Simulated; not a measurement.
# A CdS/MgSe heterostructure: alignment and tunnelling, part 5 of 5

Wanted: offsets, T(E) and decay with thickness for CdS/MgSe. The lead is CdS zinc blende(001) and the layer set into it MgSe zinc blende(001), on a common net of side 4.243 Å (+1.0 % and +0.0 % against typed lattice constants near PBE's). Layer spacings come from each crystal relaxed along the normal on that net, and the joins take bond lengths estimated from both crystals. The first steps treat the bulk crystals alone. r2SCAN has lattice constants of its own, so the true strain differs.

r2SCAN DFT, plane waves, PAW files (the session's first sound run).

So far. Step 13 (Relaxing the interfaces): The largest force component on a free atom ends at 0.0017 eV/Å. Step 14 (T(E) with relaxed joins, stack CdS 12 / MgSe 10 …): At the listed wavevectors the lead's channels close after +0.12 eV and open again at +1.56 eV (grid energies). At +1.76 eV, 0.2 eV over the upper of these grid energies, the mean transmission is 0.0044, and at -0.08 eV it is 0.085. In the worse lead the potential repeats within 12 meV, which the program lets pass.

### 15. Band offsets on the relaxed joins

This step: Band offsets by the line-up of averaged potentials, r2SCAN DFT, plane waves, PAW files.

The spacings at the joins set the interface dipole, so the alignment is repeated on the relaxed stack.

align.yaml reads:

```yaml
offset:
  left: { bulk: { run: CdS.run }, window: [4.93, 10.571], period: 2.8446 }
  right: { bulk: { run: MgSe.run }, window: [21.127, 26.064], period: 2.9359 }
  interface: { run: relaxed.run, axis: 3 }
```

Started as:

```bash
dft align-bands align.yaml -- --threads 4 --pin off
```

The program printed:

```text
valence offset -0.396 eV, conduction offset +1.449 eV (right less left)
[...]
line-up +0.3777 eV
```

Wall time 0.07 s (4 threads of Arm Neoverse V2, shared host).

This step gave:

| Property | Result |
| --- | --- |
| valence-band offset | -0.3961 eV |
| conduction-band offset | 1.449 eV |
| line-up of the mean potentials | 0.3777 eV |
| climb of the potential across the left window | -0.02186 eV |
| climb of the potential across the right window | -0.01612 eV |

The valence offset is -0.40 eV. Inside the windows the averaged potential varies by 0.022 eV at most, within the program's limit of 0.03 eV. By hand: the valence edge lies +0.855 eV from the mean potential in the first crystal and +0.081 eV in the second, and the means differ by +0.378 eV across the join, so the offset is (+0.081) − (+0.855) + (+0.378) = -0.396 eV.

### 16. A repeat with changed settings

This step: r2SCAN DFT, plane waves, PAW files; ballistic transmission by layer matching, the first crystal as both leads; changed: basis.ecutwfc = "400 K".

System of this step: CdS (12) / MgSe (2). The cell holds 14 atoms: 6 Cd, 6 S, 1 Mg and 1 Se. Its edges and angles: a = 4.243 Å, b = 4.243 Å, c = 20.215 Å, α = 84.0°, β = 84.0°, γ = 90.0°. Regions: 0: CdS, 12 atoms (6 Cd and 6 S); 1: MgSe, 2 atoms (1 Mg and 1 Se). The structure's axis is c.

This run repeats an earlier one, its twin (the barrier run, CdS 12 / MgSe 2), with one setting changed (basis.ecutwfc; files written aside). The setting was drawn as a possible misstep, on purpose. Where the input is shown as a difference, that is against the step before, not the twin.

input.yaml reads:

```yaml
crystal:
  lattice:
    - [4.243, 0.0, 0.0]
    - [0.0, 4.243, 0.0]
    - [2.1215, 2.1215, 19.9913615531]
  atoms:
    - { symbol: Cd, position: [0.0, 0.0, 0.0] }
    - { symbol: S, position: [0.4644275071, -0.0355724929, 0.0711449858] }
    - { symbol: Cd, position: [0.4288550142, 0.4288550142, 0.1422899715] }
    - { symbol: S, position: [-0.1067174786, 0.3932825214, 0.2134349573] }
    - { symbol: Cd, position: [-0.1422899715, -0.1422899715, 0.2845799431] }
    - { symbol: S, position: [0.3221375356, -0.1778624644, 0.3557249288] }
    - { symbol: Cd, position: [0.2865650427, 0.2865650427, 0.4268699146] }
    - { symbol: S, position: [-0.2490074502, 0.2509925498, 0.4980149003] }
    - { symbol: Cd, position: [-0.2845799431, -0.2845799431, 0.5691598861] }
    - { symbol: S, position: [0.1798475641, -0.3201524359, 0.6403048719] }
    - { symbol: Cd, position: [0.1442750712, 0.1442750712, 0.7114498576] }
    - { symbol: S, position: [-0.3912974217, 0.1087025783, 0.7825948434] }
    - { symbol: Mg, position: [-0.423275999, -0.423275999, 0.8465519981] }
    - { symbol: Se, position: [0.0400088103, -0.4599911897, 0.9199823794] }
kpoints:
  mp_grid: { grid: [6, 6, 1] }
scf:
  occupations: { method: fixed }
  max_iter: 120
hamiltonian:
  xc: r2scan
output:
  eigenvalues: true
  transmission:
    leads: [[5, 7]]
    kpoints: [[0.0, 0.0]]
    e_range: [-1.5, 3.4]
    de: 0.06
  write_potential: true
  write_density: true
  volumetric_format: npy
basis:
  ecutwfc: "400 K"
```

Started as:

```bash
dft run input.yaml --threads 4 --pin off --max-ram 10240MiB --backend cpu --events-out ev --progress --plain --runs-dir out
```

The program printed:

```text
Error: inconsistent input (basis.ecutwfc, kpoints): the smallest per-k basis holds n_pw = 0 plane waves (k-point 1, counted from 0 among those solved) but the deck needs at least 92 band(s) per channel, and no run solves more bands than the smallest per-k basis has plane waves; raise basis.ecutwfc until the smallest per-k basis, which caps the automatic band count, holds at least 92 plane waves
```

The job ended after 0.11 s (4 threads; peak memory 0.098 GiB).

The program refused the input before any cycle.

The program's message: “Error: inconsistent input (basis.ecutwfc, kpoints): the smallest per-k basis holds n_pw = 0 plane waves (k-point 1, counted from 0 among those solved) but the deck needs at least 92 band(s) per channe …”

The change that led to it: basis.ecutwfc = "400 K".

### 17. A repeat with changed settings

This step: r2SCAN DFT, plane waves, PAW files; ballistic transmission by layer matching, the first crystal as both leads; changed: basis.ecutwfc = "520 ev".

This run repeats an earlier one, its twin (the barrier run, CdS 12 / MgSe 2), with one setting changed (basis.ecutwfc; files written aside). The setting was drawn as a possible misstep, on purpose. Where the input is shown as a difference, that is against the step before, not the twin.

input.yaml: that of step 16 with these lines changed.

```diff
@@ -38,2 +38,2 @@
 basis:
-  ecutwfc: "400 K"
+  ecutwfc: "520 ev"
```

The program printed:

```text
Error: YAML parse error: error: line 39 column 12: unknown unit factor `ev` — a unit is read by its exact case: `eV` is a unit here, `ev` is not
  --> <input>:39:12
   |
37 |   volumetric_format: npy
38 | basis:
39 |   ecutwfc: "520 ev"
   |            ^ unknown unit factor `ev` — a unit is read by its exact case: `eV` is a unit here, `ev` is not
```

Run time: 0.02 s. Hardware: 4 threads; peak memory 0.022 GiB.

The program refused the input before any cycle.

The program's message: “Error: YAML parse error: error: line 39 column 12: unknown unit factor `ev` — a unit is read by its exact case: `eV` is a unit here, `ev` is not”

The change that led to it: basis.ecutwfc = "520 ev".

### 18. Outcome

```
valence-band offset (barrier less lead)    : -0.392 eV
conduction-band offset (barrier less lead) : 1.45 eV
valence-band offset, relaxed joins         : -0.396 eV
conduction-band offset, relaxed joins      : 1.45 eV
```

On joins as laid the valence offset is -0.39 eV and the conduction offset +1.45 eV. The second crystal's gap straddles the lead's (type I), so it is a barrier for electrons and for holes. Relaxing the joins moves the cell's gap from 1.84 to 1.86 eV. The offsets join the lowest edges, whatever their valley, so carriers of one wavevector can meet a higher barrier. On relaxed joins the offsets are -0.40 and +1.45 eV, of the same type. r2SCAN still narrows gaps, if less than LDA and GGA do, and that error enters the offsets. The transmission is the mean over the listed wavevectors alone, without spin-orbit coupling.

[Logs are printed without paths, hosts, clocks, repeated set-up lines and the standing remarks that a program may print on its own settings, such as how far it seeks lower states.]

[Hosts, paths, dates, database ids (printed as entryN), source tags and the programs' standing remarks are cut or masked in the printed files.]
